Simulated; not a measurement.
# Metal on semiconductor: Si/ZnS/Ca, part 2 of 2

Wanted: barrier heights, local density of states and T(E) for Si/ZnS/Ca. The semiconductor is Si diamond(111), undoped, with its far face capped by hydrogen, and the metal is Ca fcc(111), with ZnS zinc blende(111) between them (whole bilayers). After relaxation the nearest pair at the metal is Ca–Zn at 3.18 Å, along the normal. The common net has a side of 3.861 Å, which strains the semiconductor by -0.2 %, the layer between by +0.2 % and the metal by -1.1 %, against typed lattice constants near PBE's. The first steps treat the bulk crystals alone.

PBE DFT, plane waves, PAW files (the session's first sound run).

So far. Step 4 (Relaxation): The largest force component on a free atom ends at 0.024 eV/Å. At one or more of this run's solves the program warned of density in the dipole ramp over its bound, where dipole, forces and levels can be off. Step 5 (The contact's transmission, atomic planes in the …): The semiconductor's channels close between -0.50 and +0.10 eV. In the worse lead the potential repeats within 34 meV, which the program flags as too much for a lead, so the lead is short or a field runs through it.

### 6. T(E) from the semiconductor into the metal, atomic planes in the barrier 4, gap between the electrodes 9.45 Å

System of this step: Si/ZnS/Ca. The cell holds 26 atoms: 12 Si, 2 S, 2 Zn, 9 Ca and 1 H. Cell: a = 3.861 Å, b = 3.861 Å, c = 66.951 Å, α = 90.0°, β = 90.0°, γ = 120.0°. Regions: left electrode, 12 atoms (12 Si); barrier, 4 atoms (2 S and 2 Zn); right electrode, 9 atoms (9 Ca). Vacuum lies along c.

A thicker layer between them.

Contents of input.yaml:

```yaml
crystal:
  lattice:
    - [3.861, 0.0, 0.0]
    - [-1.9305, 3.343724084, 0.0]
    - [0.0, 0.0, 66.9514233692]
  atoms:
    - { symbol: Si, position: [0.0, 0.0, 0.1269577191] }
    - { symbol: Si, position: [0.33333333, 0.66666667, 0.1387879379] }
    - { symbol: Si, position: [0.33333333, 0.66666667, 0.1741602091] }
    - { symbol: Si, position: [0.66666667, 0.33333333, 0.1859904279] }
    - { symbol: Si, position: [0.66666667, 0.33333333, 0.2213626991] }
    - { symbol: Si, position: [0.0, 0.0, 0.2331929179] }
    - { symbol: Si, position: [0.0, 0.0, 0.2685651891] }
    - { symbol: Si, position: [0.33333333, 0.66666667, 0.2803954079] }
[... 14 atom lines left out ...]
    - { symbol: Ca, position: [0.66666667, 0.33333333, 0.8000344708] }
    - { symbol: Ca, position: [0.0, 0.0, 0.8477405275] }
    - { symbol: Ca, position: [0.33333333, 0.66666667, 0.8954465843] }
    - { symbol: H, position: [0.0, 0.0, 0.1045534157] }
kpoints:
  mp_grid: { grid: [8, 8, 1] }
scf:
  occupations: { method: fermi_dirac, width: 0.1 }
  max_iter: 150
hamiltonian:
  xc: pbe
efield:
  axis: 3
  dipole_correction: true
output:
  transmission:
    kmesh: [12, 12]
    e_range: [-2.5, 2.5]
    de: 0.05
    leads: [[4, 6], [21, 22]]
  dos: { projected: true, e_range: [-6, 5], de: 0.05 }
  write_potential: true
  write_density: true
  volumetric_format: npy
```

Command:

```console
$ dft run input.yaml --threads 4 --pin off --max-ram 10240MiB --backend cpu --events-out ev --progress --plain --runs-dir out
```

Run time: 3.2 min. Hardware: 4 threads of Arm Neoverse V2, shared host; peak memory 2.7 GiB; 10 min of CPU time.

This step gave:

| Quantity | Value |
| --- | --- |
| free energy | -32441.0428 eV |
| Fermi energy | 4.134 eV |
| potential step in the lower lead | 62.3 meV |
| potential step in the upper lead | 6.2 meV |

One spin. The transmission, zone mean by energy, zero at the Fermi level:

```csv
energy (eV),"transmission, zone mean"
-2.400,0.0399
-2.200,0.0360
-2.000,0.0276
-1.800,0.0273
-1.600,0.0274
-1.400,0.0223
-1.200,0.0169
-1.000,0.00795
-0.800,0.00120
-0.600,0
-0.400,0
-0.200,0
0.000,0
0.200,0.0197
0.400,0.128
0.550,0.157
0.600,0.0795
0.800,0.0494
1.000,0.199
1.200,0.323
1.400,0.215
1.600,0.141
1.800,0.148
1.850,0.161
2.000,0.151
2.200,0.0852
2.250,0.0981
2.400,0.0594
```

One spin. The open channels, zone mean by energy, zero at the Fermi level:

```csv
energy (eV),lower lead,upper lead
-2.50,1.63,0.382
-2.35,1.59,0.424
-2.25,1.51,0.424
-2.10,1.38,0.507
-1.95,1.34,0.590
-1.80,1.05,0.590
-1.70,0.938,0.590
-1.55,0.771,0.632
-1.40,0.646,0.757
-1.30,0.562,0.757
-1.15,0.354,0.840
-1.00,0.312,0.833
-0.90,0.146,0.812
-0.75,0.146,0.896
-0.60,0.0208,0.854
-0.45,0,0.833
-0.35,0,0.833
-0.20,0,0.625
-0.05,0,1.03
0.00,0,0.986
0.05,0.0417,0.903
0.20,0.125,0.778
0.35,0.292,0.903
0.45,0.333,1.07
0.60,0.5,1.26
0.75,0.667,0.965
0.90,0.854,1.09
1.00,1.03,1.22
1.15,1.28,1.32
1.30,1.40,1.15
1.40,1.69,1.07
1.55,1.99,1.07
1.70,2.19,0.944
1.80,2.15,0.903
1.95,2.24,0.819
2.10,2.03,0.653
2.25,1.78,0.549
2.35,1.83,0.535
2.50,1.78,0.882
```

Projected DOS an atom over height of the atomic layer and energy from the Fermi level. Layers: H Si Si Si Si Si Si Si Si Si Si Si Si S Zn S Zn Ca Ca Ca Ca Ca Ca Ca Ca Ca; projections on atoms miss part of the total, and the computed bands can run out at the top of the range; a column is the mean of 2 neighbouring layers, the last of those left over.

Values in states/eV, 22 rows by 13 columns, each cell a mean:
```
0.07 0.16 0.20 0.24 0.30 0.39 0.56 0.12 0.09 0.03 0.03 0.03 0.04
0.04 0.13 0.17 0.22 0.32 0.34 0.49 0.13 0.21 0.08 0.11 0.10 0.10
0.01 0.05 0.10 0.12 0.14 0.18 0.22 0.10 0.22 0.13 0.11 0.09 0.10
0.00 0.00 0.01 0.02 0.06 0.13 0.15 0.13 0.27 0.19 0.22 0.25 0.28
0.00 0.00 0.00 0.00 0.01 0.03 0.05 0.15 0.42 0.51 0.49 0.45 0.54
0.04 0.07 0.08 0.06 0.03 0.01 0.02 0.07 0.37 0.54 0.54 0.55 0.52
0.06 0.08 0.09 0.09 0.08 0.05 0.02 0.05 0.40 0.67 0.67 0.68 0.67
0.13 0.26 0.29 0.28 0.21 0.12 0.05 0.03 0.32 0.57 0.59 0.56 0.58
0.23 0.45 0.48 0.44 0.35 0.19 0.08 0.04 0.24 0.42 0.38 0.43 0.43
0.21 0.44 0.47 0.47 0.42 0.29 0.15 0.15 0.23 0.40 0.43 0.37 0.46
0.36 0.88 0.82 0.75 0.81 0.62 0.30 0.54 0.21 0.42 0.39 0.45 0.34
0.29 0.67 0.57 0.57 0.61 0.55 0.31 0.48 0.16 0.19 0.25 0.24 0.23
0.39 0.90 0.64 0.72 0.70 0.82 0.44 0.88 0.18 0.32 0.24 0.24 0.29
0.36 0.74 0.77 0.79 0.70 0.74 0.53 0.86 0.14 0.19 0.23 0.24 0.17
0.39 0.61 0.63 0.49 0.60 0.72 0.78 0.96 0.12 0.15 0.13 0.11 0.14
0.40 0.54 0.63 0.68 0.68 0.57 0.71 0.97 0.12 0.10 0.12 0.12 0.07
0.50 0.48 0.43 0.60 0.66 0.60 0.91 0.48 0.08 0.02 0.02 0.02 0.01
0.66 0.54 0.50 0.49 0.41 0.39 0.90 0.37 0.12 0.00 0.00 0.00 0.00
0.20 0.20 0.22 0.19 0.20 0.35 0.87 0.41 0.16 0.00 0.00 0.00 0.00
0.05 0.09 0.13 0.14 0.21 0.46 1.30 0.60 0.27 0.00 0.00 0.00 0.00
0.13 0.13 0.20 0.18 0.17 0.26 0.42 0.36 0.15 0.00 0.00 0.00 0.00
0.08 0.12 0.16 0.14 0.14 0.20 0.44 0.61 0.31 0.00 0.00 0.00 0.00
```
Columns: height of the atomic layer (Å) from 7.75 to 58.4 (not evenly spaced); rows upwards: energy from the Fermi level (eV) from -6 to 1.05.

The semiconductor's channels close between -0.60 and +0.05 eV. In the worse lead the potential repeats within 62 meV, which the program flags as too much for a lead, so the lead is short or a field runs through it. At one or more of this run's solves the program warned of density in the dipole ramp over its bound, where dipole, forces and levels can be off.

### 7. T(E) from the semiconductor into the metal, atomic planes in the barrier 6, gap between the electrodes 12.61 Å

System of this step: Si/ZnS/Ca. The cell holds 28 atoms: 12 Si, 3 S, 3 Zn, 9 Ca and 1 H. Cell: a = 3.861 Å, b = 3.861 Å, c = 70.116 Å, α = 90.0°, β = 90.0°, γ = 120.0°. Regions: left electrode, 12 atoms (12 Si); barrier, 6 atoms (3 S and 3 Zn); right electrode, 9 atoms (9 Ca). Vacuum lies along c.

Contents of input.yaml:

```yaml
crystal:
  lattice:
    - [3.861, 0.0, 0.0]
    - [-1.9305, 3.343724084, 0.0]
    - [0.0, 0.0, 70.1162091361]
  atoms:
    - { symbol: Si, position: [0.0, 0.0, 0.1212273183] }
    - { symbol: Si, position: [0.33333333, 0.66666667, 0.1325235649] }
    - { symbol: Si, position: [0.33333333, 0.66666667, 0.1662992628] }
    - { symbol: Si, position: [0.66666667, 0.33333333, 0.1775955095] }
    - { symbol: Si, position: [0.66666667, 0.33333333, 0.2113712074] }
    - { symbol: Si, position: [0.0, 0.0, 0.222667454] }
    - { symbol: Si, position: [0.0, 0.0, 0.256443152] }
    - { symbol: Si, position: [0.33333333, 0.66666667, 0.2677393986] }
[... 16 atom lines left out ...]
    - { symbol: Ca, position: [0.0, 0.0, 0.8090601735] }
    - { symbol: Ca, position: [0.33333333, 0.66666667, 0.8546129557] }
    - { symbol: Ca, position: [0.66666667, 0.33333333, 0.9001657379] }
    - { symbol: H, position: [0.0, 0.0, 0.0998342621] }
kpoints:
  mp_grid: { grid: [8, 8, 1] }
scf:
  occupations: { method: fermi_dirac, width: 0.1 }
  max_iter: 150
hamiltonian:
  xc: pbe
efield:
  axis: 3
  dipole_correction: true
output:
  transmission:
    kmesh: [12, 12]
    e_range: [-2.5, 2.5]
    de: 0.05
    leads: [[4, 6], [23, 24]]
  dos: { projected: true, e_range: [-6, 5], de: 0.05 }
  write_potential: true
  write_density: true
  volumetric_format: npy
```

Wall time 3.6 min (4 threads); peak memory 3 GiB.

The semiconductor's channels close between -0.60 and +0.05 eV. In the worse lead the potential repeats within 76 meV, which the program flags as too much for a lead, so the lead is short or a field runs through it. At one or more of this run's solves the program warned of density in the dipole ramp over its bound, where dipole, forces and levels can be off.

### 8. The series together

Times are for 4 threads of Arm Neoverse V2, shared host. The series side by side:

```csv
no.,gap between the electrodes (Å),potential step in the lower lead (meV),time,memory (GiB)
1,6.28,34.2,3 min,2.4
2,9.45,62.3,3.2 min,2.7
3,12.61,75.9,3.6 min,3.0
```

The runs together. Table of transmission, zone mean by energy, zero at the Fermi level:

```csv
energy (eV),6.28,9.45,12.61
-2.400,0.0923,0.0399,0.0169
-2.200,0.104,0.0360,0.0150
-2.000,0.117,0.0276,0.00810
-1.800,0.121,0.0273,0.00741
-1.600,0.117,0.0274,0.00686
-1.400,0.107,0.0223,0.00528
-1.200,0.0940,0.0169,0.00370
-1.000,0.0535,0.00795,0.00158
-0.800,0.00897,0.00120,2.0e-4
-0.600,0,0,0
-0.400,0,0,0
-0.200,0,0,0
0.000,0,0,0
0.200,0.00322,0.0197,0.00325
0.400,0.112,0.128,0.0461
0.550,0.104,0.157,0.0467
0.600,0.161,0.0795,0.0183
0.650,0.164,0.0408,0.0143
0.800,0.141,0.0494,0.0155
1.000,0.248,0.199,0.0761
1.100,0.346,0.255,0.0755
1.200,0.317,0.323,0.187
1.250,0.382,0.307,0.163
1.400,0.295,0.215,0.121
1.600,0.195,0.141,0.111
1.700,0.248,0.122,0.131
1.800,0.245,0.148,0.139
1.900,0.284,0.158,0.0860
2.000,0.184,0.151,0.0882
2.150,0.164,0.0913,0.0854
2.200,0.141,0.0852,0.0654
2.400,0.0841,0.0594,0.0391
```

### 9. The first cell with another functional

This step: PBEsol DFT, plane waves, PAW files; ballistic transmission by layer matching between semi-infinite leads.

System of this step: Si/ZnS/Ca. The cell holds 24 atoms: 12 Si, 1 S, 1 Zn, 9 Ca and 1 H. Its edges and angles: a = 3.861 Å, b = 3.861 Å, c = 63.787 Å, α = 90.0°, β = 90.0°, γ = 120.0°. Regions: left electrode, 12 atoms (12 Si); barrier, 2 atoms (1 S and 1 Zn); right electrode, 9 atoms (9 Ca). Vacuum lies along c.

The first cell is run again with another functional of like gap, which tests the alignment more than the gap.

Contents of input.yaml:

```yaml
crystal:
  lattice:
    - [3.861, 0.0, 0.0]
    - [-1.9305, 3.343724084, 0.0]
    - [0.0, 0.0, 63.7866376023]
  atoms:
    - { symbol: Si, position: [0.0, 0.0, 0.1332567497] }
    - { symbol: Si, position: [0.33333333, 0.66666667, 0.145673927] }
    - { symbol: Si, position: [0.33333333, 0.66666667, 0.1828011999] }
    - { symbol: Si, position: [0.66666667, 0.33333333, 0.1952183773] }
    - { symbol: Si, position: [0.66666667, 0.33333333, 0.2323456501] }
    - { symbol: Si, position: [0.0, 0.0, 0.2447628275] }
    - { symbol: Si, position: [0.0, 0.0, 0.2818901004] }
    - { symbol: Si, position: [0.33333333, 0.66666667, 0.2943072777] }
    - { symbol: Si, position: [0.33333333, 0.66666667, 0.3314345506] }
    - { symbol: Si, position: [0.66666667, 0.33333333, 0.3438517279] }
    - { symbol: Si, position: [0.66666667, 0.33333333, 0.3808338404] }
    - { symbol: Si, position: [0.0, 0.0, 0.3915921902] }
    - { symbol: S, position: [0.0, 0.0, 0.4270112659] }
    - { symbol: Zn, position: [0.33333333, 0.66666667, 0.4402041807] }
    - { symbol: Ca, position: [0.33333333, 0.66666667, 0.4901064057] }
    - { symbol: Ca, position: [0.66666667, 0.33333333, 0.539782945] }
    - { symbol: Ca, position: [0.0, 0.0, 0.5898211381] }
    - { symbol: Ca, position: [0.33333333, 0.66666667, 0.6398941396] }
    - { symbol: Ca, position: [0.66666667, 0.33333333, 0.6899671412] }
    - { symbol: Ca, position: [0.0, 0.0, 0.7400401427] }
    - { symbol: Ca, position: [0.33333333, 0.66666667, 0.7901131443] }
    - { symbol: Ca, position: [0.66666667, 0.33333333, 0.8401861458] }
    - { symbol: Ca, position: [0.0, 0.0, 0.8902591473] }
    - { symbol: H, position: [0.0, 0.0, 0.1097408527] }
kpoints:
  mp_grid: { grid: [8, 8, 1] }
scf:
  occupations: { method: fermi_dirac, width: 0.1 }
  max_iter: 150
hamiltonian:
  xc: pbesol
efield:
  axis: 3
  dipole_correction: true
output:
  transmission:
    kmesh: [12, 12]
    e_range: [-2.5, 2.5]
    de: 0.05
    leads: [[4, 6], [19, 20]]
  dos: { projected: true, e_range: [-6, 5], de: 0.05 }
  write_potential: true
  write_density: true
  volumetric_format: npy
```

Run time: 2.9 min. Hardware: 4 threads; peak memory 2.4 GiB; 9.3 min of CPU time.

Numbers from this step:

```yaml
free_energy: -27782.9060 eV
fermi_energy: 3.836 eV
potential_step_in_the_lower_lead: 34.9 meV
potential_step_in_the_upper_lead: 6.3 meV
```

One spin. Transmission, zone mean against energy, zero at the Fermi level:

```csv
energy (eV),"transmission, zone mean"
-2.50,0.0974
-2.35,0.104
-2.25,0.0992
-2.10,0.116
-1.95,0.133
-1.80,0.130
-1.70,0.139
-1.55,0.129
-1.40,0.132
-1.30,0.115
-1.15,0.103
-1.00,0.0693
-0.90,0.0441
-0.75,0.00639
-0.60,0
-0.45,0
-0.35,0
-0.20,0
-0.05,0
0.00,0
0.05,0
0.20,0.00327
0.35,0.0977
0.45,0.127
0.50,0.160
0.60,0.160
0.75,0.145
0.90,0.0763
1.00,0.252
1.10,0.347
1.15,0.301
1.25,0.383
1.30,0.356
1.40,0.301
1.55,0.264
1.70,0.186
1.80,0.223
1.85,0.243
1.95,0.205
2.10,0.150
2.25,0.139
2.35,0.0976
2.50,0.0657
```

One spin. The open channels, zone mean by energy, zero at the Fermi level:

```csv
energy (eV),lower lead,upper lead
-2.400,1.63,0.424
-2.200,1.59,0.424
-2.000,1.55,0.590
-1.800,1.30,0.590
-1.600,1.03,0.632
-1.400,0.854,0.757
-1.200,0.646,0.840
-1.000,0.354,0.833
-0.800,0.312,0.812
-0.600,0.146,0.854
-0.400,0,0.833
-0.200,0,0.625
0.000,0,0.986
0.200,0.0417,0.778
0.400,0.292,0.986
0.600,0.417,1.30
0.800,0.667,1.05
1.000,0.854,1.22
1.200,1.24,1.11
1.400,1.40,1.07
1.600,1.99,0.944
1.800,2.15,0.903
2.000,2.32,0.778
2.200,1.99,0.590
2.400,1.78,0.674
```

Projected DOS an atom over height of the atomic layer and energy from the Fermi level. Layers: H Si Si Si Si Si Si Si Si Si Si Si Si S Zn Ca Ca Ca Ca Ca Ca Ca Ca Ca; projections on atoms miss part of the total, and the computed bands can run out at the top of the range; a column is the mean of 2 neighbouring layers, the last of those left over.

Ten even steps from '0' (0.00 states/eV) to '9' (1.48 states/eV), each cell a mean:
```
011111200000
001111210000
000001110000
000000111122
000000123333
000000023333
011110024444
122221023333
133321112222
255454212222
144343213232
253434211111
255545512111
244344401111
244444501000
233444600000
332333500000
433212400000
001124910000
001001100000
000000100000
111111210000
```
Columns: height of the atomic layer (Å) from 7.75 to 55.2 (not evenly spaced); rows upwards: energy from the Fermi level (eV) from -6 to 0.95.

The semiconductor's channels close between -0.45 and +0.10 eV. In the worse lead the potential repeats within 35 meV, which the program flags as too much for a lead, so the lead is short or a field runs through it. At one or more of this run's solves the program warned of density in the dipole ramp over its bound, where dipole, forces and levels can be off.

### 10. A check of the settings

This step: PBE DFT, plane waves, PAW files; ballistic transmission by layer matching between semi-infinite leads; changed: hamiltonian.hubbard = {"sites": [{"species": "Ca", "l": "p", "u_eff": 40.0}]}.

The setting was drawn as a possible misstep, on purpose. Where the input is shown as a difference, that is against the step before, not the twin.

input.yaml: that of step 9 with these lines changed.

```diff
@@ -36,3 +36,4 @@
 hamiltonian:
-  xc: pbesol
+  xc: pbe
+  hubbard: { sites: [{ species: Ca, l: p, u_eff: 40.0 }] }
 efield:
```

Wall time 81 s (4 threads); peak memory 2.8 GiB.

The run ended with an error after its SCF cycle had converged; no result of it is taken.

The program's message: “Error: transmission: the Hubbard projectors on the atom 14 (counted from 0) do not fall off within 12 Å along the current: a higher cutoff may end them, or hamiltonian.hubbard.projectors: atomic, whic …”

The fault put into the input: an enormous or negative U (hamiltonian.hubbard).

### 11. Results

| Item | Value |
| --- | --- |
| valence edge of the semiconductor lead against the Fermi level, 2 planes | -0.50 eV |
| conduction edge of the semiconductor lead against the Fermi level, 2 planes | +0.10 eV |
| valence edge of the semiconductor lead against the Fermi level, 4 planes | -0.60 eV |
| conduction edge of the semiconductor lead against the Fermi level, 4 planes | +0.05 eV |
| valence edge of the semiconductor lead against the Fermi level, 6 planes | -0.60 eV |
| conduction edge of the semiconductor lead against the Fermi level, 6 planes | +0.05 eV |
| valence edge of the semiconductor lead against the Fermi level, PBEsol | -0.45 eV |
| conduction edge of the semiconductor lead against the Fermi level, PBEsol | +0.10 eV |

**Reading.** The metal's Fermi level lies in the gap of the semiconductor, 0.10 eV under the first conduction channel and 0.50 eV over the last valence one, as read in the lead, away from the contact; bands can bend on the way there. The edges are read from the typed mesh and energy grid, to 0.05 eV at best; the semiconductor's potential still steps by 34 meV a period, so they depend on where the lead is cut. Adding 4 atomic planes to the layer under the metal moves the conduction edge by -0.05 eV, about one grid step or less. PBEsol moves the edges to -0.45 and +0.10 eV, 0.55 eV apart on the grid against 0.60 eV. The semiconductor is undoped and only a few nanometres thick, with its far face capped by hydrogen. A semilocal functional narrows gaps, and the two barriers add up to the gap, so their sum is too small. No spin-orbit coupling, phonons, disorder or image charges enter; the interfaces are ordered, one cell wide and lattice-matched by strain. Semilocal gaps are too small, which can bring a band edge of the barrier nearer to the Fermi level than it is.

[Logs are printed without paths, hosts, clocks, repeated set-up lines and the standing remarks that a program may print on its own settings, such as how far it seeks lower states.]

[Hosts, paths, dates, database ids (printed as entryN), source tags and the programs' standing remarks are cut or masked in the printed files.]
